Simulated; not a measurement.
# 4-layer 2H-CrTe2 (2H stacking) in a perpendicular field, part 3 of 4

Aim: how the 4-layer 2H-CrTe2 (2H stacking) screens a field along its normal, and what the field does to its bands. A positive field points along +c.

Plane-wave DFT, LDA, built-in PAW (the session's first sound run).

So far, gap along the path (eV): step 3 (single point, field 0, start network) 0.472; step 5 (field -0.1 V/Å) 0.372; step 6 (field 0.2 V/Å) 0.254; step 7 (field -0.2 V/Å) 0.254; step 8 (field 0.35 V/Å) 0.128.

**9. Response, atoms held**

This step: plane-wave DFT, LDA, built-in PAW; response to a field along the normal, atoms held.

The dipoles give the slope, and the difference of two potentials shows where the field is screened.

Numbers from this step:

| Item | Value |
| --- | --- |
| equivalent conductor thickness p/(ε₀AE) | 24.87 Å |
| distance between the outer atoms | 23.58 Å |

The dipole of the cell by applied field:

```csv
applied field (V/Å),dipole of the cell (e·Å)
-0.200,-0.274
-0.100,-0.137
0.000,-2.4e-6
0.100,0.137
0.200,0.274
0.350,0.484
```

Local field over the applied field, running mean. From the potentials at -0.1 and 0.1 V/Å; running mean over 2.5 Å. Local field over applied field against z:

```csv
z (Å),local field over applied field
5,0.989
6,0.927
7,0.695
8,0.355
9,0.0952
10,0.0329
11,0.0254
12,0.0408
13,0.108
14,0.153
15,0.116
16,0.0437
17,0.0228
18,0.0245
19,0.0514
20,0.128
21,0.151
22,0.0945
23,0.0349
24,0.0211
25,0.0283
26,0.0684
27,0.142
28,0.144
29,0.0726
30,0.0326
31,0.0243
32,0.0461
33,0.181
34,0.499
35,0.819
36,0.966
37,0.996
```

The induced electron density oscillates, so the rows of the table below give means over windows of 3.32 Å about each position, cut where the curve ends. Its maxima inside the range that stand out by 2 % of the span (Å: e/Å³ per V/Å): 7.7: 0.00333, 11.3: 3.5e-4, 14.7: 0.00101, 18.0: 3.0e-4, 21.4: 0.00103, 24.8: 3.1e-4, 28.2: 0.00103, 31.5: 5.6e-4. Its minima: 10.1: -5.6e-4, 13.4: -0.00103, 16.7: -3.1e-4, 20.2: -0.00103, 23.5: -3.0e-4, 26.9: -0.00101, 30.3: -3.5e-4, 33.9: -0.00333.

Electrons, planar mean, per unit field. Table of induced electron density by z; means over each step:

```csv
z (Å),induced electron density (e/Å³ per V/Å)
5.70,6.2e-4
9.02,9.7e-4
12.34,-3.0e-4
15.66,3.2e-4
18.98,-3.1e-4
22.30,3.1e-4
25.62,-3.0e-4
28.94,2.9e-4
32.26,-7.1e-4
35.58,-9.3e-4
```

The smaller of the gaps on the path and on the k-mesh, counted as 0 under 0.03 eV. The gap by applied field:

```csv
applied field (V/Å),gap (eV)
-0.200,0.255
-0.100,0.372
0.000,0.472
0.100,0.372
0.200,0.255
0.350,0.128
```

By hand: between -0.1 and 0.1 V/Å the dipole changes by 0.2740 e·Å, a slope of 1.370 e·Å²/V. A perfect conductor of thickness t has p = ε₀AEt, so t = 180.95 × 1.370 / 9.967 = 24.87 Å (e/ε₀ = 180.95 V·Å, A in Å²).

The induced dipole is that of a conductor 24.87 Å thick.

**10. Field on, atoms free, field 0.1 V/Å**

This step: plane-wave DFT, LDA, built-in PAW.

Now the atoms may follow the field. A weak field makes forces of meV/Å to tens of meV/Å, so the force tolerance is set well below the usual one.

input.yaml

```yaml
crystal:
  lattice:
    - [3.3925485536, 0.0, 0.0]
    - [-1.6962742768, 2.938033231, 0.0]
    - [0.0, 0.0, 41.5783447094]
  atoms:
    - { symbol: Te, position: [0.3333333333, 0.6666666667, 0.2164588336] }
    - { symbol: Cr, position: [0.0, 0.0, 0.2569349718] }
    - { symbol: Te, position: [0.3333333333, 0.6666666667, 0.2975059868] }
    - { symbol: Te, position: [0.0, 0.0, 0.3783817557] }
    - { symbol: Cr, position: [0.3333333333, 0.6666666667, 0.4189341826] }
    - { symbol: Te, position: [0.0, 0.0, 0.4594872018] }
    - { symbol: Te, position: [0.3333333333, 0.6666666667, 0.5405127982] }
    - { symbol: Cr, position: [0.0, 0.0, 0.5810658174] }
    - { symbol: Te, position: [0.3333333333, 0.6666666667, 0.6216182443] }
    - { symbol: Te, position: [0.0, 0.0, 0.7024940132] }
    - { symbol: Cr, position: [0.3333333333, 0.6666666667, 0.7430650282] }
    - { symbol: Te, position: [0.0, 0.0, 0.7835411664] }
kpoints:
  mp_grid: { grid: [12, 12, 1] }
hamiltonian:
  xc: lda
scf:
  occupations: { method: fermi_dirac, width: 0.02585 }
  convergence: { dr2_threshold: 1.0e-10 }
efield:
  axis: 3
  dipole_correction: true
  ramp_position: 0.97
  ramp_width: 0.06
  amplitude: 0.1
relax:
  f_tol: 0.001
  max_steps: 60
output:
  write_potential: true
  write_density: true
  volumetric_format: npy
```

Started as:

```
$ dft run input.yaml --threads 4 --pin off --max-ram 12288MiB --backend cpu --events-out ev --progress --plain --runs-dir out
```

Numbers of over 12 decimals in the logs are rounded to 6 here.

The program printed:

```text
[...]
Crystal: 12 atoms, lattice volume = 414.429 Å³
Basis set: ecut = 420 eV, 8131 PW (Γ)
Bands: 111, of which v1, the nominal top of the filled ones, is band 92 counted from 1 (91 counted from 0)
Symmetry: 6 space group operations
k-points: 19 of 144 (time reversal used)
[...]
SCF iter   1: F=—  HF=-67918.105530 eV  |F-HF|=—  |Δ(HF+E_count)|=         —  Δρ=1.04e-1  dr2=4.92e1  ethr=3.10e-3  p=0.145 e·Å  D=6.34e-2 V/Å  ΔV_dip=-2.64 eV  dr2_dipole=3.34e-3  V_vac-E_F(+/−)=5.41/4.20 eV  ⟨swp⟩=8.8  Hψ=8887  notcnv=0  defer=3
[...]
SCF iter  30: F=-67910.917192 eV  HF=-67910.917192 eV  |F-HF|=8.73e-11  |Δ(HF+E_count)|=  1.46e-10  Δρ=6.40e-8  dr2=7.25e-11  ethr=1.00e-12  p=0.137 e·Å  D=5.98e-2 V/Å  ΔV_dip=-2.49 eV  dr2_dipole=1.99e-11  V_vac-E_F(+/−)=5.38/4.03 eV  ⟨swp⟩=6.0  Hψ=8496  notcnv=0
SCF 1 converged in 30 iterations: F = -67910.917192 eV  dr2 = 7.25e-11
[...]
relax step   1: F+E_penalty+E_count = -67910.91719218 eV  Δ(F+E_penalty+E_count) = +0.000e0 eV  max|allowed force component| = 1.665e-2 eV/Å  Δτ_max = 0.0000 Å  (30 SCF iters, accepted)
[...]
SCF iter  14: F=-67910.917205 eV  HF=-67910.917205 eV  |F-HF|=8.73e-11  |Δ(HF+E_count)|=  1.46e-11  Δρ=7.43e-8  dr2=4.57e-11  ethr=1.00e-12  p=0.138 e·Å  D=6.02e-2 V/Å  ΔV_dip=-2.50 eV  dr2_dipole=1.15e-15  V_vac-E_F(+/−)=5.38/4.03 eV  ⟨swp⟩=7.0  Hψ=9127  notcnv=0
SCF 2 converged in 14 iterations: F = -67910.917205 eV  dr2 = 4.57e-11
relax step   2: F+E_penalty+E_count = -67910.91720524 eV  Δ(F+E_penalty+E_count) = -1.306e-5 eV  max|allowed force component| = 1.131e-2 eV/Å  Δτ_max = 0.0023 Å  (14 SCF iters, accepted)
SCF iter   1: F=—  HF=-67910.917253 eV  |F-HF|=—  |Δ(HF+E_count)|=         —  Δρ=1.22e-4  dr2=6.68e-5  ethr=6.10e-7  p=0.138 e·Å  D=6.02e-2 V/Å  ΔV_dip=-2.50 eV  dr2_dipole=7.20e-6  V_vac-E_F(+/−)=5.38/4.03 eV  ⟨swp⟩=2.3  Hψ=3484  notcnv=0  defer=138
[...]
SCF iter  14: F=-67910.917216 eV  HF=-67910.917216 eV  |F-HF|=2.33e-10  |Δ(HF+E_count)|=  1.31e-10  Δρ=4.45e-8  dr2=1.95e-11  ethr=1.00e-12  p=0.138 e·Å  D=6.00e-2 V/Å  ΔV_dip=-2.50 eV  dr2_dipole=1.07e-12  V_vac-E_F(+/−)=5.38/4.03 eV  ⟨swp⟩=6.0  Hψ=8451  notcnv=0
SCF 3 converged in 14 iterations: F = -67910.917216 eV  dr2 = 1.95e-11
relax step   3: F+E_penalty+E_count = -67910.91721553 eV  Δ(F+E_penalty+E_count) = -1.029e-5 eV  max|allowed force component| = 1.145e-3 eV/Å  Δτ_max = 0.0020 Å  (14 SCF iters, accepted)
[...]
relax step   4: F+E_penalty+E_count = -67910.91721223 eV  Δ(F+E_penalty+E_count) = +3.300e-6 eV  max|allowed force component| = 1.095e-2 eV/Å  Δτ_max = 0.0021 Å  (15 SCF iters, rejected (line search))
SCF iter   1: F=—  HF=-67910.917246 eV  |F-HF|=—  |Δ(HF+E_count)|=         —  Δρ=5.60e-5  dr2=1.87e-5  ethr=7.04e-8  p=0.137 e·Å  D=6.00e-2 V/Å  ΔV_dip=-2.49 eV  dr2_dipole=2.35e-6  V_vac-E_F(+/−)=5.38/4.03 eV  ⟨swp⟩=2.0  Hψ=4194  notcnv=0  defer=138
[...]
SCF iter  13: F=-67910.917218 eV  HF=-67910.917218 eV  |F-HF|=5.82e-11  |Δ(HF+E_count)|=  2.33e-10  Δρ=4.37e-8  dr2=1.24e-11  ethr=1.00e-12  p=0.138 e·Å  D=6.00e-2 V/Å  ΔV_dip=-2.50 eV  dr2_dipole=7.53e-14  V_vac-E_F(+/−)=5.38/4.03 eV  ⟨swp⟩=5.0  Hψ=8684  notcnv=0
SCF 5 converged in 13 iterations: F = -67910.917218 eV  dr2 = 1.24e-11
relax step   5: F+E_penalty+E_count = -67910.91721770 eV  Δ(F+E_penalty+E_count) = -2.170e-6 eV  max|allowed force component| = 4.408e-4 eV/Å  Δτ_max = 0.0010 Å  (13 SCF iters, accepted)
[...]
the band table was solved once a step of the walk had ended and its energy, with any forces and stress, was formed, with the checks that follow a solve (10308 applications of the Hamiltonian). They found nothing against the state; the energy, forces and stress were not computed again (output.eigenvalues in the input reference)
[...]
SCF converged after 13 iterations
Free energy (F): -67910.917218 eV
[...]
Internal energy: -67910.917201 eV  (E = F + TS)
E sigma→0 (E₀):  -67910.917210 eV
Entropy (-TS):   -0.000016 eV (-0.001 meV/atom)
Fermi energy:    6.525208 eV
Dipole field:    D = 0.060042 V/Å  (p = 0.137512 e·Å, saw-weighted, corrected)
Work function:   not extracted (applied field tilts the vacuum); planar V_es + V_field profile in the machine report
[...]
--- Forces (eV/Å), atoms counted from 1 ---
  atom   1  Te    -0.00000000    -0.00000000     0.00001844
  atom   2  Cr     0.00000000     0.00000000    -0.00003038
  atom   3  Te    -0.00000000    -0.00000000     0.00009857
  atom   4  Te     0.00000000     0.00000000    -0.00043721
  atom   5  Cr    -0.00000000    -0.00000000     0.00044050
  atom   6  Te     0.00000000     0.00000000    -0.00030859
  atom   7  Te    -0.00000000    -0.00000000     0.00019074
  atom   8  Cr     0.00000000     0.00000000    -0.00019027
  atom   9  Te    -0.00000000    -0.00000000     0.00031077
  atom  10  Te     0.00000000     0.00000000    -0.00022930
  atom  11  Cr    -0.00000000    -0.00000000     0.00025305
  atom  12  Te     0.00000000     0.00000000    -0.00012029
  max |Σ_I F_I| component: 3.96e-6 eV/Å
--- Band table (eV; the first three rows and the last of 19) ---
  k-point 0: bands = [... 88 lower, 5.6661, 6.1778, 6.2605, 6.3293, 9.4756, 9.4756, 9.5223, 9.5223, ... 15 higher]
  k-point 1: bands = [... 88 lower, 5.7365, 6.2088, 6.2536, 6.3077, 8.8830, 8.9333, 8.9685, 8.9829, ... 15 higher]
  k-point 2: bands = [... 88 lower, 5.7296, 5.9987, 6.0610, 6.1354, 7.9027, 7.9878, 8.0466, 8.0899, ... 15 higher]
  k-point 18: bands = [... 88 lower, 6.0565, 6.1225, 6.1824, 6.2646, 6.7069, 6.7511, 6.7990, 6.8507, ... 15 higher]
--- Relaxed structure (5 steps of the walk, 4 accepted, 0 SCFs on fresh bases) ---
  F+E_penalty+E_count = -67910.91721770 eV   max|allowed force component| = 4.408e-4 eV/Å
  atoms:
    - { symbol: Te, position: [0.333333, 0.666667, 0.216427] }
    - { symbol: Cr, position: [0, -2.7755575615628787e-17, 0.256883] }
    - { symbol: Te, position: [0.333333, 0.666667, 0.297475] }
    - { symbol: Te, position: [0, -2.775557561562905e-17, 0.378371] }
    - { symbol: Cr, position: [0.333333, 0.666667, 0.418905] }
    - { symbol: Te, position: [0, -2.775557561562905e-17, 0.459480] }
    - { symbol: Te, position: [0.333333, 0.666667, 0.540531] }
    - { symbol: Cr, position: [0, -2.7755575615628784e-17, 0.581068] }
    - { symbol: Te, position: [0.333333, 0.666667, 0.621641] }
    - { symbol: Te, position: [0, -2.7755575615629055e-17, 0.702538] }
    - { symbol: Cr, position: [0.333333, 0.666667, 0.743092] }
    - { symbol: Te, position: [0, -2.775557561562905e-17, 0.783589] }
```

Run time: 3.8 min. Hardware: 4 threads of Arm Neoverse V1, shared host; peak memory 1.5 GiB; 15 min of CPU time.

No atom moved by 0.005 Å in the relaxation.

Numbers from this step:

| Quantity | Value |
| --- | --- |
| dipole along the normal | 0.1375 e·Å |

The relaxation took 5 steps and lowered the energy by 2.6e-5 eV; the largest force on the free atoms ends at 4.4e-4 eV/Å.

The dipole is 0.138 e·Å, and the gap on the mesh 0.378 eV.

**11. Relaxing in the field, field -0.1 V/Å**

The opposite sign, again from the field-free geometry; the difference of the two cancels what relaxes without a field.

input.yaml, as its differences from that of step 10:

```diff
@@ -30,3 +30,3 @@
   ramp_width: 0.06
-  amplitude: 0.1
+  amplitude: -0.1
 relax:
```

The program printed:

```text
[...]
Crystal: 12 atoms, lattice volume = 414.429 Å³
Basis set: ecut = 420 eV, 8131 PW (Γ)
Bands: 111, of which v1, the nominal top of the filled ones, is band 92 counted from 1 (91 counted from 0)
Symmetry: 6 space group operations
k-points: 19 of 144 (time reversal used)
[...]
- { symbol: Te, position: [0, -2.775557561562905e-17, 0.459469] }
    - { symbol: Te, position: [0.333333, 0.666667, 0.540520] }
    - { symbol: Cr, position: [0, -2.7755575615628787e-17, 0.581095] }
    - { symbol: Te, position: [0.333333, 0.666667, 0.621629] }
    - { symbol: Te, position: [0, -2.775557561562905e-17, 0.702525] }
    - { symbol: Cr, position: [0.333333, 0.666667, 0.743117] }
    - { symbol: Te, position: [0, -2.775557561562904e-17, 0.783573] }
[key lines of the parts left out:]
SCF converged after 13 iterations
Free energy (F): -67910.917218 eV
Fermi energy:    6.525208 eV
Dipole field:    D = -0.060042 V/Å  (p = -0.137512 e·Å, saw-weighted, corrected)
```

It took 3.7 min on 4 threads; peak memory 1.5 GiB; 15 min of CPU time.

Hardly anything moved in the relaxation; the energy changed by under 0.2 meV an atom.

This step gave:

| Quantity | Value |
| --- | --- |
| dipole along the normal | -0.1375 e·Å |

The relaxation took 5 steps and lowered the energy by 2.6e-5 eV; the largest force on the free atoms ends at 4.4e-4 eV/Å.

The dipole is -0.138 e·Å, and the gap on the mesh 0.378 eV.

**12. Response, atoms relaxed**

This step: plane-wave DFT, LDA, built-in PAW; response to a field along the normal, atoms relaxed.

The same analysis on the two relaxed runs holds the ionic part too; their mesh is coarser, so small differences from the held value can come from that.

This step gave:

- equivalent conductor thickness p/(ε₀AE): 24.96 Å

The dipole of the cell by applied field:

```csv
applied field (V/Å),dipole of the cell (e·Å)
-0.1000,-0.138
0.1000,0.138
```

The local field over applied field oscillates, so the rows of the table below give means over windows of 2 Å about each position, cut where the curve ends. Its maxima inside the range that stand out by 2 % of the span (Å: value): 10.0: 0.0801, 11.3: 0.0786, 13.6: 0.155, 14.6: 0.156, 16.7: 0.0726, 18.0: 0.0730, 21.2: 0.153, 23.5: 0.0730, 24.8: 0.0726, 27.0: 0.156, 28.0: 0.155, 30.3: 0.0786, 31.6: 0.0801. Its minima: 9.4: 0.0318, 10.7: 0.0148, 12.1: 0.0150, 14.0: 0.135, 15.9: 0.0154, 17.5: 0.0171, 18.9: 0.0152, 22.7: 0.0153, 24.1: 0.0172, 25.7: 0.0154, 27.6: 0.135, 29.5: 0.0151, 30.9: 0.0149, 32.2: 0.0318.

Local field over the applied field, running mean. From the potentials at -0.1 and 0.1 V/Å; running mean over 2.5 Å. The local field over applied field by z; means over each step:

z (Å), local field over applied field and a bar:
```
        6      0.902 ############################
        8      0.351 ##########
       10      0.046 
       12      0.045 
       14      0.140 ###
       16      0.046 
       18      0.040 
       20      0.102 ##
       22      0.076 #
       24      0.050 
       26      0.061 #
       28      0.123 ###
       30      0.039 
       32      0.059 #
       34      0.495 ###############
       36      0.948 ##############################
```

The induced electron density oscillates, so the rows of the table below give means over windows of 1 Å about each position, cut where the curve ends. Its first 14 maxima inside the range that stand out by 2 % of the span (Å: e/Å³ per V/Å): 7.5: 0.00278, 9.4: 0.00865, 10.4: 0.0138, 11.5: -0.00340, 12.7: 0.00605, 14.4: 4.7e-4, 16.2: 0.00633, 17.0: 0.0145, 18.3: -0.00335, 19.5: 0.00505, 21.2: 4.8e-4, 22.8: 0.00637, 23.8: 0.0150, 25.1: -0.00356. Its first 14 minima: 8.7: -0.00698, 9.8: 0.00370, 11.0: -0.0139, 12.0: -0.00737, 13.7: -3.7e-4, 15.3: -0.00496, 16.5: 0.00357, 17.8: -0.0150, 18.8: -0.00639, 20.4: -4.8e-4, 22.1: -0.00504, 23.2: 0.00335, 24.5: -0.0145, 25.4: -0.00632.

Electrons, planar mean, per unit field. Induced electron density against z; means over each step:

z (Å), induced electron density (e/Å³ per V/Å) and a bar from the least value:
```
        5     0.0001 ###############
        6     0.0004 ################
        7     0.0019 ###################
        8     0.0005 ################
        9     0.0009 #################
       10     0.0080 ##############################
       11    -0.0060 ####
       12    -0.0042 ########
       13     0.0027 ####################
       14     0.0000 ###############
       15    -0.0019 ############
       16     0.0031 #####################
       17     0.0077 ##############################
       18    -0.0084 
       19    -0.0017 ############
       20     0.0011 #################
       21     0.0002 ################
       22    -0.0024 ###########
       23     0.0047 ########################
       24     0.0035 ######################
       25    -0.0069 ###
       26     0.0008 #################
       27     0.0001 ###############
       28    -0.0001 ###############
       29    -0.0015 #############
       30     0.0065 ###########################
       31    -0.0022 ###########
       32    -0.0061 ####
       33     0.0029 #####################
       34    -0.0024 ###########
       35    -0.0011 #############
       36    -0.0002 ###############
       37     0.0000 ###############
```

The induced dipole is that of a conductor 24.96 Å thick.

(Part 3 of 4 ends here.)

[Logs are printed without paths, hosts, clocks, repeated set-up lines and the standing remarks that a program may print on its own settings, such as how far it seeks lower states.]

[Hosts, paths, dates, database ids (printed as entryN), source tags and the programs' standing remarks are cut or masked in the printed files.]

[Maps of the electrostatic potential energy from the program leave out the sawtooth potential of an applied field or a dipole correction, so their vacuum need not be flat; planar profiles and work functions include it.]
